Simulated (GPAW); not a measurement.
# Au(111): dipole along the normal against field, fitted and tested on a withheld row

System: Au(111), 7 Au in the cell. Cell as run: a = 2.885, b = 2.885, c = 32.134 Å, angles 90.0, 90.0, 60.0°, 7 atoms. From the study “A 7-layer slab of Au(111) in an electric field”.

Method: GPAW, PAW setups; slab in vacuum, relaxation; induced dipole against applied field (GPAW 26.7.0). Settings shared by all rows: cutoff 400 eV. The two faces differ by 0.12 eV, the step that the slab's dipole makes (e p/(ε0 A) gives 0.13 eV), so the dipole layer is needed. The lowest atoms were held at bulk positions, which alone makes the faces unlike. The in-plane lattice was kept as typed, which isn't the functional's own and leaves some strain; spin-orbit coupling and temperature are left out.

Computed values, one withheld:

| field (V/Å) | dipole along the normal (e·Å) |
| --- | --- |
| -0.2 | -0.1457 |
| -0.1 | -0.0752 |
| -0.05 | -0.0398 |
| 0 | -0.0050 |
| 0.05 | ? |
| 0.1 | 0.0659 |
| 0.2 | 0.1364 |
| 0.3 | 0.2068 |

What dipole along the normal should the row at field = 0.05 V/Å hold? Fit a suitable law to the other rows.

**Law.** In a weak field the induced dipole is proportional to the field, so the points should lie on a straight line whose intercept is the permanent dipole. In symbols, p = c0 + c1 F, with dipole along the normal in e·Å.

**Fit.** Least squares on 7 rows: the means are 0.0357143 for F and 0.0204857 for the value; the sums about the means are Sxx = 0.183571 and Sxy = 0.129439. So c1 = Sxy/Sxx = 0.705113 and c0 = 0.0204857 − c1 × 0.0357143 = -0.0046969.

| field (V/Å) | computed | fit | computed − fit |
| --- | --- | --- | --- |
| -0.2 | -0.1457 | -0.14572 | 0.00002 |
| -0.1 | -0.0752 | -0.07521 | 0.00001 |
| -0.05 | -0.0398 | -0.03995 | 0.00015 |
| 0 | -0.0050 | -0.00470 | -0.00030 |
| 0.1 | 0.0659 | 0.06581 | 0.00009 |
| 0.2 | 0.1364 | 0.13633 | 0.00007 |
| 0.3 | 0.2068 | 0.20684 | -0.00004 |

The slope, 0.705 e Å²/V, is the response of the cell; times 14.40 eV Å it is a polarisability volume α of 10.2 Å³. Over the cell's area of 7.208 Å², 4πα/A = 17.7 Å, which in a slab model is d (1 − 1/ε).

**Prediction.** At field = 0.05 V/Å the law predicts 0.03056 e·Å. The computed value is 0.0306 e·Å, within one unit of its last digit of the prediction. The row lies between fitted rows, so this is an interpolation. The miss is of the size of the rounding of the printed values.

Wall times in the study that this comes from, which may hold more runs than are used here (GPAW, whole script, PBE, Au, 7 atoms, k-mesh 13×13, cutoff 400 eV): 8 runs, 5.5 to 30 min each, on 1 thread of Arm Neoverse V2, shared host.

[Hosts, paths, dates, database ids (printed as entryN), source tags and the programs' standing remarks are cut or masked in the printed files.]
